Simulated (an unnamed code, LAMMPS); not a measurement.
## Rapidly quenched Fe84P16 (at. %) (62 atoms): cheaper and dearer calculations compared

Aim: see how far forces, energy and pressure of rapidly quenched Fe84P16 (at. %) (62 atoms) move when the settings change, and what each change costs. A setting counts as converged where the r.m.s. difference of forces stays under 1 % of the r.m.s. force.

Method: Kohn-Sham DFT, PBE, PAW (set soft_2), plane waves, in the unnamed code.

## Step 1: The starting structure

The cell holds 62 atoms: 52 Fe and 10 P. Its edges and angles: a = 9.367 Å, b = 9.367 Å, c = 9.367 Å, α = 90.0°, β = 90.0°, γ = 90.0°. 62 atoms (52 Fe, 10 P) placed at random at 6.11 g/cm³, melted at 2200 K for 10 ps at fixed volume with the EAM Fe-P potential (Ackland et al., J. Phys.: Condens. Matter 16, S2629 (2004)). Quenched from 1800 K to 300 K at 50 K/ps and zero pressure, held 5 ps.

Before any run, some limits are plain. The quench rate of 50 K/ps is many orders above laboratory rates, so the cell is likely richer in defects and strain than a real sample. The starting topology of bonds comes from the classical model, and needn't be the one that DFT or experiment would give.

## Step 2: Making the structure

A classical potential makes the cell.

This step: classical MD, EAM Fe-P potential (Ackland et al., J. Phys.: Condens. Matter 16, S2629 (2004)) (LAMMPS 22 Jul 2025 - Update 4).

in.lmp

```
# melt-quench of Fe52P10
units metal
atom_style atomic
boundary p p p
region box block 0 9.5588 0 9.5588 0 9.5588
create_box 2 box
mass 1 55.8450   # Fe
mass 2 30.9738   # P
create_atoms 1 random 52 175821 NULL overlap 1.74 maxtry 2000
create_atoms 2 random 10 175828 NULL overlap 1.74 maxtry 2000
pair_style eam/fs
pair_coeff * * FeP_mm.eam.fs Fe P
neigh_modify delay 0 every 1 check yes
thermo_style custom step time temp pe press density
thermo_modify norm yes
timestep 0.002
thermo 100
min_style cg
minimize 1e-4 1e-4 200 2000
reset_timestep 0
velocity all create 2200 175822 mom yes dist gaussian
fix lim all nve/limit 0.05
fix lan all langevin 2200 2200 0.2 175823 zero yes
thermo 500
run 1000 post no
unfix lim
unfix lan
thermo 833
fix md all nvt temp 2200 2200 0.2
run 5000 post no
unfix md
thermo 833
fix md all npt temp 2200 1800 0.2 iso 0 0 2
run 2500 post no
# [... 10 lines left out ...]
fix md all npt temp 1800 300 0.2 iso 0 0 2
run 15000 post no
unfix md
thermo 1250
fix md all npt temp 300 300 0.2 iso 0 0 2
run 2500 post no
unfix md
write_dump all custom glass.dump id type xs ys zs modify sort id
```

Command:

```
$ lmp -in in.lmp -log none -nocite
```

Numbers of over 12 decimals in the logs are rounded to 6 here.

The program printed:

```text
LAMMPS (22 Jul 2025 - Update 4)
Created orthogonal box = (0 0 0) to (9.5588 9.5588 9.5588)
Created 52 atoms
Created 10 atoms
   Step          Time           Temp          PotEng         Press         Density
         0   0              0             -1.7800317      455063.89      6.1104233
        67   0.134          0             -3.4486959     -73216.823      6.1104233
67 steps with 62 atoms
Minimization stats:
  Stopping criterion = energy tolerance
  Energy initial, next-to-last, final =
     -1.78003170341308  -3.44836937582939  -3.44869588408363
  Force two-norm initial, final = 78.457871 0.46252995
[... 24 lines left out ...]
[... 6 lines left out ...]
5000 steps with 62 atoms
== T1800: mean square displacement over the hold 17.08 A^2
   Step          Time           Temp          PotEng         Press         Density
[... 11 lines left out ...]
15000 steps with 62 atoms
   Step          Time           Temp          PotEng         Press         Density
     28500   57             252.94977     -3.5580481      2907.2072      6.4764103
     28750   57.5           327.01174     -3.555354      -2932.4422      6.5068628
     30000   60             263.77232     -3.5589437      10629.566      6.5936418
     31000   62             309.02682     -3.5538004      3319.3991      6.4936587
2500 steps with 62 atoms
```

## Step 3: Plane-wave single point

The first run fixes the reference, at a cutoff of 420 eV.

input.yaml

```yaml
crystal:
  lattice:
    - [9.36693, 0.0, 0.0]
    - [0.0, 9.36693, 0.0]
    - [0.0, 0.0, 9.36693]
  atoms:
    - { symbol: Fe, position: [0.28827, 0.69765, 0.18221], spin: 2.2 }
    - { symbol: Fe, position: [0.69608, 0.17886, 0.93978], spin: 2.2 }
    - { symbol: Fe, position: [0.31862, 0.85708, 0.42551], spin: 2.2 }
    - { symbol: Fe, position: [0.06044, 0.84873, 0.32593], spin: 2.2 }
    - { symbol: Fe, position: [0.22346, 0.95491, 0.169], spin: 2.2 }
    - { symbol: Fe, position: [0.42701, 0.08008, 0.04667], spin: 2.2 }
    - { symbol: Fe, position: [0.7811, 0.33461, 0.34474], spin: 2.2 }
    - { symbol: Fe, position: [0.34431, 0.24012, 0.24884], spin: 2.2 }
    - { symbol: Fe, position: [0.80272, 0.74166, 0.02793], spin: 2.2 }
    - { symbol: Fe, position: [0.71264, 0.76886, 0.73002], spin: 2.2 }
    - { symbol: Fe, position: [0.68386, 0.02667, 0.65526], spin: 2.2 }
    - { symbol: Fe, position: [0.93912, 0.0884, 0.30701], spin: 2.2 }
    - { symbol: Fe, position: [0.06439, 0.33488, 0.34105], spin: 2.2 }
    - { symbol: Fe, position: [0.18491, 0.11179, 0.42987], spin: 2.2 }
    - { symbol: Fe, position: [0.86462, 0.68587, 0.47554], spin: 2.2 }
    - { symbol: Fe, position: [0.92099, 0.19534, 0.5316], spin: 2.2 }
    - { symbol: Fe, position: [0.70647, 0.45724, 0.06261], spin: 2.2 }
    - { symbol: Fe, position: [0.59974, 0.91388, 0.91722], spin: 2.2 }
    - { symbol: Fe, position: [0.69554, 0.09243, 0.40832], spin: 2.2 }
    - { symbol: Fe, position: [0.05656, 0.02887, 0.68495], spin: 2.2 }
    - { symbol: Fe, position: [0.26847, 0.58099, 0.94618], spin: 2.2 }
    - { symbol: Fe, position: [0.90333, 0.54478, 0.24076], spin: 2.2 }
    - { symbol: Fe, position: [0.21659, 0.2455, 0.66736], spin: 2.2 }
    - { symbol: Fe, position: [0.13892, 0.19172, 0.1385], spin: 2.2 }
    - { symbol: Fe, position: [0.29928, 0.38677, 0.44145], spin: 2.2 }
    - { symbol: Fe, position: [0.44182, 0.13185, 0.80403], spin: 2.2 }
    - { symbol: Fe, position: [0.45737, 0.03698, 0.29721], spin: 2.2 }
    - { symbol: Fe, position: [0.65722, 0.62161, 0.27511], spin: 2.2 }
    - { symbol: Fe, position: [0.49352, 0.35867, 0.93702], spin: 2.2 }
    - { symbol: Fe, position: [0.98586, 0.9923, 0.05544], spin: 2.2 }
    - { symbol: Fe, position: [0.00252, 0.22076, 0.8991], spin: 2.2 }
    - { symbol: Fe, position: [0.43587, 0.46104, 0.16425], spin: 2.2 }
    - { symbol: Fe, position: [0.81183, 0.82844, 0.26252], spin: 2.2 }
    - { symbol: Fe, position: [0.08214, 0.82043, 0.8947], spin: 2.2 }
    - { symbol: Fe, position: [0.04641, 0.72596, 0.12212], spin: 2.2 }
    - { symbol: Fe, position: [0.87957, 0.93457, 0.52075], spin: 2.2 }
    - { symbol: Fe, position: [0.16931, 0.46957, 0.16178], spin: 2.2 }
    - { symbol: Fe, position: [0.55565, 0.35443, 0.42162], spin: 2.2 }
    - { symbol: Fe, position: [0.19869, 0.04856, 0.89443], spin: 2.2 }
    - { symbol: Fe, position: [0.33716, 0.83161, 0.99242], spin: 2.2 }
    - { symbol: Fe, position: [0.70599, 0.02223, 0.12463], spin: 2.2 }
    - { symbol: Fe, position: [0.97695, 0.51139, 0.97913], spin: 2.2 }
    - { symbol: Fe, position: [0.89359, 0.27708, 0.12193], spin: 2.2 }
    - { symbol: Fe, position: [0.5441, 0.64357, 0.99714], spin: 2.2 }
    - { symbol: Fe, position: [0.85032, 0.96797, 0.83992], spin: 2.2 }
    - { symbol: Fe, position: [0.46493, 0.12796, 0.52724], spin: 2.2 }
    - { symbol: Fe, position: [0.2616, 0.3128, 0.96572], spin: 2.2 }
    - { symbol: Fe, position: [0.59828, 0.8517, 0.45145], spin: 2.2 }
    - { symbol: Fe, position: [0.40695, 0.61716, 0.39262], spin: 2.2 }
    - { symbol: Fe, position: [0.11617, 0.61059, 0.36159], spin: 2.2 }
    - { symbol: Fe, position: [0.52613, 0.83827, 0.19149], spin: 2.2 }
    - { symbol: Fe, position: [0.59734, 0.24597, 0.17783], spin: 2.2 }
    - { symbol: P, position: [0.4581, 0.34238, 0.66815] }
    - { symbol: P, position: [0.11826, 0.42648, 0.79522] }
    - { symbol: P, position: [0.45475, 0.72809, 0.81074] }
    - { symbol: P, position: [0.93658, 0.45218, 0.5039] }
    - { symbol: P, position: [0.25656, 0.62456, 0.56474] }
    - { symbol: P, position: [0.74976, 0.55334, 0.84997] }
    - { symbol: P, position: [0.80872, 0.22745, 0.74402] }
    - { symbol: P, position: [0.97402, 0.77895, 0.67808] }
    - { symbol: P, position: [0.62, 0.61419, 0.51982] }
    - { symbol: P, position: [0.28874, 0.00514, 0.6405] }
magnetization:
  spin_polarized: true
kpoints:
  mp_grid: { grid: [2, 2, 2] }
hamiltonian:
  xc: pbe
scf:
  occupations: { method: methfessel_paxton, width: 0.15 }
  lower_state_search: "off"
output:
  forces: true
  stress: true
  populations: true
  dos:
    method: { smearing: { sigma: 0.1 } }
    de: 0.1
    projected: { site_lists: { Fe: [Fe], P: [P] } }
  eigenvalues: true
  write_density: true
  write_potential: true
  volumetric_format: npy
  elf: true
```

Command:

```
$ dft run input.yaml --threads 8 --pin off --max-ram 15872MiB --backend cpu --events-out ev --progress --plain --runs-dir out
```

The program printed:

```text
Engine: dft, x86_64-unknown-linux-gnu
Pseudopotentials: kind: paw
Pseudopotential: Fe, paw, valence charge 16, recommended cutoff 420 eV (normal), Fe.paw
Pseudopotential: P, paw, valence charge 5, recommended cutoff 420 eV (normal), P.paw
[... 5 lines on functional and potentials left out ...]
Crystal: 62 atoms, lattice volume = 821.849 Å³
Basis set: ecut = 420 eV, 15967 PW (Γ), exchange–correlation on 128×128×128 points (8 copies of the dense FFT grid, shifted against one another)
Bands: 598, of which v1, the nominal top of the filled ones, is band 441 counted from 1 (440 counted from 0)
Symmetry: 1 space group operations
Space group: P1 (ITA 1), of the structure as read, at distance tolerance 9.4e-5 Å
Magnetic group: BNS 1.1 (UNI 1), of the structure as read, at distance tolerance 9.4e-5 Å
k-points: 8
[... 5 lines on functional and potentials left out ...]
Initial density: superposition of atomic densities (chi_scale 0.1, normalization cell)
Starting moments: Σ|m| = 114.4 μB on 52 of 62 sites
Initial wavefunctions: pseudopotential atomic-orbital guess
Functional: x = pbe(κ = 0.804, μ = 0.219515), c = pbe(β = 0.066725)
SCF iter   1: F=—  HF=-240544.651789 eV  |F-HF|=—  |Δ(HF+E_count)|=         —  Δρ=6.51e-2 (↑3.65e-2 ↓6.51e-2)  dr2=3.30e2  dr2_m=6.50e0  M=108.147 μB ∫|m|=111.617 μB  β_m=0.30  ethr=3.10e-3  ⟨swp⟩=5.2  Hψ=33054  notcnv=0  defer=346
preconditioner: auto → Kerker (q_TF=auto, 2.761 Å⁻¹)  [metal: Δε(μ)=0.001 eV  Ē_g=6.525 eV  σ=0.150 eV  W_gap=0.01  n_scr=256 (ndim 8)  ℏωp=28.0 eV  f_vac=0.003  D(μ)=64.95/eV (n_scr^D=738)]
spin=Collinear: Kerker preconditioning applied to the charge; magnetization (m = ρ↑ − ρ↓) channel mixes plain (no charge-response kernel on spin).
SCF iter   2: F=—  HF=-240546.420876 eV  |F-HF|=—  |Δ(HF+E_count)|=    1.77e0  S|Δr|=    0.00e0  Δρ=9.42e-2 (↑8.17e-2 ↓9.42e-2)  dr2=2.71e2  dr2_m=7.03e0  M=97.478 μB ∫|m|=101.461 μB  β_m=0.30  ethr=3.10e-3  ⟨swp⟩=2.9  Hψ=16433  notcnv=0  defer=1428
SCF iter   3: F=—  HF=-240541.615191 eV  |F-HF|=—  |Δ(HF+E_count)|=    4.81e0  S|Δr|=    0.00e0  Δρ=6.80e-2 (↑3.96e-2 ↓6.80e-2)  dr2=2.67e2  dr2_m=4.64e0  M=107.683 μB ∫|m|=112.683 μB  β_m=0.30  ethr=3.10e-3  ⟨swp⟩=3.2  Hψ=23143  notcnv=0  defer=1423
SCF iter   4: F=—  HF=-240533.269491 eV  |F-HF|=—  |Δ(HF+E_count)|=    8.35e0  S|Δr|=    0.00e0  Δρ=4.56e-2 (↑3.36e-2 ↓4.56e-2)  dr2=6.14e1  dr2_m=3.09e0  M=107.936 μB ∫|m|=113.176 μB  β_m=0.30  ethr=3.10e-3  ⟨swp⟩=2.7  Hψ=18920  notcnv=0  defer=1427
SCF iter   5: F=—  HF=-240531.912963 eV  |F-HF|=—  |Δ(HF+E_count)|=    1.36e0  S|Δr|=    0.00e0  Δρ=2.37e-2 (↑2.14e-2 ↓2.37e-2)  dr2=1.25e1  dr2_m=2.02e0  M=109.124 μB ∫|m|=114.837 μB  β_m=0.30  ethr=3.10e-3  ⟨swp⟩=3.1  Hψ=17152  notcnv=0  defer=1411
SCF iter   6: F=—  HF=-240531.851381 eV  |F-HF|=—  |Δ(HF+E_count)|=   6.16e-2  S|Δr|=    0.00e0  Δρ=1.81e-2 (↑1.81e-2 ↓1.59e-2)  dr2=3.86e0  dr2_m=1.62e0  M=109.997 μB ∫|m|=116.191 μB  β_m=0.30  ethr=1.42e-3  ⟨swp⟩=3.1  Hψ=9257  notcnv=0  defer=1408
SCF iter   7: F=—  HF=-240532.125083 eV  |F-HF|=—  |Δ(HF+E_count)|=   2.74e-1  S|Δr|=    0.00e0  Δρ=1.79e-2 (↑1.79e-2 ↓1.76e-2)  dr2=7.07e0  dr2_m=1.30e0  M=110.970 μB ∫|m|=117.510 μB  β_m=0.30  ethr=4.37e-4  ⟨swp⟩=2.1  Hψ=11863  notcnv=0  defer=1397
SCF iter   8: F=—  HF=-240531.955817 eV  |F-HF|=—  |Δ(HF+E_count)|=   1.69e-1  S|Δr|=    0.00e0  Δρ=1.28e-2 (↑1.22e-2 ↓1.28e-2)  dr2=1.96e0  dr2_m=8.46e-1  M=111.293 μB ∫|m|=118.178 μB  β_m=1.00  ethr=4.37e-4  ⟨swp⟩=2.4  Hψ=13225  notcnv=0  defer=1397
SCF iter   9: F=—  HF=-240531.958235 eV  |F-HF|=—  |Δ(HF+E_count)|=   2.42e-3  S|Δr|=    0.00e0  Δρ=5.01e-3 (↑4.91e-3 ↓5.01e-3)  dr2=2.64e-1  dr2_m=1.33e-1  M=112.292 μB ∫|m|=119.966 μB  β_m=0.30  ethr=2.22e-4  ⟨swp⟩=1.6  Hψ=9127  notcnv=0  defer=1397
SCF iter  10: F=—  HF=-240532.098577 eV  |F-HF|=—  |Δ(HF+E_count)|=   1.40e-1  S|Δr|=    0.00e0  Δρ=4.94e-3 (↑4.94e-3 ↓4.68e-3)  dr2=2.31e-1  dr2_m=1.27e-1  M=112.709 μB ∫|m|=120.467 μB  β_m=1.00  ethr=2.99e-5  ⟨swp⟩=1.8  Hψ=9978  notcnv=0  defer=1397
[...]
spin-set hold released at iteration 15 (site moments' squared step at or under half its running peak, from the soft ceiling on): the magnetisation degrees of freedom join the quasi-Newton model from the next iteration; the mixer history was flushed
[...]
SCF iter  40: F=—  HF=-240532.349344 eV  |F-HF|=—  |Δ(HF+E_count)|=   1.90e-7  S|Δr|=    0.00e0  Δρ=1.10e-5 (↑8.74e-6 ↓1.10e-5)  dr2=2.86e-6  dr2_m=2.42e-7  M=116.188 μB ∫|m|=124.591 μB  β_m=0.28  ethr=1.39e-10  ⟨swp⟩=2.0  Hψ=14842  notcnv=0  defer=1391
SCF iter  41: F=—  HF=-240532.349344 eV  |F-HF|=—  |Δ(HF+E_count)|=   4.54e-8  S|Δr|=    0.00e0  Δρ=6.64e-6 (↑4.59e-6 ↓6.64e-6)  dr2=7.50e-7  dr2_m=1.21e-7  M=116.188 μB ∫|m|=124.592 μB  β_m=0.33  ethr=1.39e-10  ⟨swp⟩=2.0  Hψ=10265  notcnv=0  defer=1391
SCF iter  42: F=—  HF=-240532.349344 eV  |F-HF|=—  |Δ(HF+E_count)|=   3.63e-8  S|Δr|=    0.00e0  Δρ=6.56e-6 (↑6.56e-6 ↓5.42e-6)  dr2=8.09e-7  dr2_m=1.34e-7  M=116.189 μB ∫|m|=124.593 μB  β_m=0.39  ethr=8.50e-11  ⟨swp⟩=2.0  Hψ=9517  notcnv=0  defer=1391
SCF iter  43: F=—  HF=-240532.349345 eV  |F-HF|=—  |Δ(HF+E_count)|=   3.81e-8  S|Δr|=    0.00e0  Δρ=7.14e-6 (↑5.99e-6 ↓7.14e-6)  dr2=1.20e-6  dr2_m=1.06e-7  M=116.190 μB ∫|m|=124.593 μB  β_m=0.36  ethr=8.50e-11  ⟨swp⟩=2.0  Hψ=9526  notcnv=0  defer=1391
SCF iter  44: F=—  HF=-240532.349345 eV  |F-HF|=—  |Δ(HF+E_count)|=   1.13e-8  S|Δr|=    0.00e0  Δρ=6.91e-6 (↑6.91e-6 ↓4.80e-6)  dr2=1.26e-6  dr2_m=7.16e-8  M=116.190 μB ∫|m|=124.593 μB  β_m=0.29  ethr=8.50e-11  ⟨swp⟩=2.0  Hψ=9561  notcnv=0  defer=1391
SCF iter  45: F=—  HF=-240532.349344 eV  |F-HF|=—  |Δ(HF+E_count)|=   3.38e-8  S|Δr|=    0.00e0  Δρ=3.04e-6 (↑2.35e-6 ↓3.04e-6)  dr2=1.15e-7  dr2_m=3.57e-8  M=116.190 μB ∫|m|=124.594 μB  β_m=0.39  ethr=8.50e-11  ⟨swp⟩=1.6  Hψ=9016  notcnv=0  defer=1391
SCF iter  46: F=—  HF=-240532.349345 eV  |F-HF|=—  |Δ(HF+E_count)|=   2.80e-8  S|Δr|=    0.00e0  Δρ=3.58e-6 (↑3.43e-6 ↓3.58e-6)  dr2=4.43e-7  dr2_m=1.87e-8  M=116.190 μB ∫|m|=124.594 μB  β_m=0.31  ethr=1.13e-11  ⟨swp⟩=14.8  Hψ=65006  notcnv=0  recentre
SCF iter  47: F=—  HF=-240532.349345 eV  |F-HF|=—  |Δ(HF+E_count)|=   1.25e-8  S|Δr|=    0.00e0  Δρ=2.20e-6 (↑1.75e-6 ↓2.20e-6)  dr2=1.03e-7  dr2_m=1.23e-8  M=116.190 μB ∫|m|=124.594 μB  β_m=0.31  ethr=1.31e-11  ⟨swp⟩=2.0  Hψ=11325  notcnv=0
SCF iter  48: F=—  HF=-240532.349345 eV  |F-HF|=—  |Δ(HF+E_count)|=   5.27e-9  S|Δr|=    0.00e0  Δρ=2.15e-6 (↑1.60e-6 ↓2.15e-6)  dr2=1.10e-7  dr2_m=7.28e-9  M=116.190 μB ∫|m|=124.594 μB  β_m=0.25  ethr=1.13e-11  ⟨swp⟩=6.0  Hψ=44382  notcnv=0
SCF iter  49: F=-240532.349344 eV  HF=-240532.349345 eV  |F-HF|=6.61e-9  |Δ(HF+E_count)|=   3.93e-9  S|Δr|=    0.00e0  Δρ=8.52e-7 (↑7.10e-7 ↓8.52e-7)  dr2=9.22e-9  dr2_m=3.26e-9  M=116.190 μB ∫|m|=124.594 μB  ethr=1.13e-11  ⟨swp⟩=5.0  Hψ=45283  notcnv=0
SCF 1 converged in 49 iterations: F = -240532.349344 eV  dr2 = 9.22e-9
  greatest PAW one-centre occupation: 1.002 electrons in one spin orbital (limit 2), on the Fe atom at site 28 (counted from 0), in its partial waves of l = 1
this state was not tested for a lower state beside it, because cold or Methfessel-Paxton smearing, or corrected tetrahedra, fill the levels in a way that the test cannot read (fill_not_monotonic; see scf.lower_state_search)
SCF converged after 49 iterations
Magnetization: 116.1901 μB (499.0950 up, 382.9050 down)
Absolute magnetization: 124.6061 μB (∫|ρ↑−ρ↓|, with the PAW one-centre terms)
Spin contamination: 2.6923 ħ² per cell (⟨S²⟩ above its minimum at these occupations)
Per-site moments (μB) at R_I (Å): [(2.105184, 0.917256), (2.109147, 0.892633), (2.460003, 0.995988), (2.295810, 0.920927), (2.245637, 0.940999), [...]
Free energy (F): -240532.349344 eV
Harris-Foulkes:  -240532.349345 eV  (|F-HF|=6.61e-9)
Internal energy: -240532.362399 eV  (E = F + TS)
E sigma→0 (E₀):  -240532.352608 eV
Entropy (-TS):   0.013055 eV (0.211 meV/atom)
Fermi energy:    14.885431 eV
Step filling:    the computed levels leave a gap of 0.0024 eV = 0.0 smearing widths at the electron count; against every level under it full and every level over it empty, smearing changes F+E_penalty+E_count by +2.122 meV and its σ→0 estimate by -1.142 meV
--- Per-component energies (eV) ---
  E_band       = -13661.451132
  E_kinetic    = 18885.983159
  E_local      = -164160.485455  (includes V_loc(G=0)·N_el)
  E_nonlocal   = 11761.600810
  E_hartree    = 71995.727193
  E_xc         = -6712.973957
  E_vxc        = -8458.438758  (∫ρ·V_xc dr)
  E_paw        = -76780.526026  (= ΣΔE_a)
  E_vpaw       = -15681.631381  (= ΣTr[D̂ρ^β])
  E_aug_tail   = 0.044595  (compensation charges beyond the density's cutoff)
  E_ewald      = -95521.732717
  E_smearing   = 0.013055  (= −TS)
  E_closure    = 0.000000  (closes the sum)
  Σ components = -240532.349344   (vs F -240532.349344, Δ=0.00e0)
--- Forces (eV/Å), atoms counted from 1 ---
  atom   1  Fe     1.03163136     0.31559681     1.02612154
  atom   2  Fe    -0.19058568     0.17317593    -0.26994095
  atom   3  Fe    -0.49628328     0.08894398     0.47581790
  atom   4  Fe    -0.21082883     0.66609162     1.68078170
  atom   5  Fe     0.23916587     0.88996787     0.95383419
  atom   6  Fe     0.37781766     0.47726601    -0.23162115
  atom   7  Fe     0.92620551     0.34227079    -0.18243804
  atom   8  Fe    -0.41008388     0.76794202     0.16941370
  atom   9  Fe    -0.58604908    -0.16339512    -0.59417859
  atom  10  Fe    -0.27728209    -1.05043288    -0.57904682
  atom  11  Fe    -0.78450938     0.88978491     0.56806156
  atom  12  Fe     0.20141040    -0.41621713    -0.86699531
  atom  13  Fe    -0.02292282    -0.51778291     0.52756756
  atom  14  Fe     0.03177109    -0.35918497    -0.25242793
[...]
atom  61  P      0.21245452     0.14671673    -0.23410352
  atom  62  P      0.30031350    -0.16836552     0.14654900
  max |Σ_I F_I| component: 1.96e-6 eV/Å
--- Stress (GPa, compression-positive) ---
       -5.089257      -0.793436       0.240734
       -0.793435      -4.594099      -0.746206
        0.240734      -0.746206      -3.754891
  P = ⅓ Tr σ = -4.4794 GPa (-44.794 kbar)
--- Band table (eV; the first three rows and the last of 16) ---
  k-point 0 ↑: bands = ["-73.5379", "-73.5281", "-73.5130", "-73.4487", [... 582 levels ...], "23.5553", "23.6122", "23.6668", "23.6958", "23.7388", "23.8044", "23.8563", "23.9286", "24.0261", "24.2013", "24.2828", "24.3343"]
[...]
--- Löwdin populations: 62 sites ---
  site symbol       q [e]    m [muB]
     0     Fe     15.7902     2.1968
     1     Fe     15.7542     2.1946
     2     Fe     15.6383     2.5085
[...]
61      P      5.3245    -0.1522
  spilling = 0.012571 (of n_electrons = 882.000000)
```

Elapsed: 5 min, on 8 threads of Intel Xeon Platinum 8488C (Sapphire Rapids), shared host; peak memory 11 GiB.

The program notes that it cut back its work space to fit the memory limit and the stability of the SCF solution was not settled.

The run gave:

* free energy: -240532.3493 eV
* free energy per atom: -3879.5540 eV/atom
* SCF cycles: 49
* pressure: -4.479 GPa
* r.m.s. force component: 0.5763 eV/Å
* longest force: 2.034 eV/Å
* Fermi energy: 14.89 eV
* levels partly filled by over 2 per cent: 118
* total moment: 116.2 μB
* absolute moment: 124.6 μB
* spilling of the projection: 0.01257

The r.m.s. force component of 0.58 eV/Å and the pressure of -4.5 GPa set the scale for the differences below.

(Continued in part 2 of 3.)

[Logs are printed without paths, hosts, clocks, repeated set-up lines and the standing remarks that a program may print on its own settings, such as how far it seeks lower states.]

[Hosts, paths, dates, database ids (printed as entryN), source tags and the programs' standing remarks are cut or masked in the printed files.]
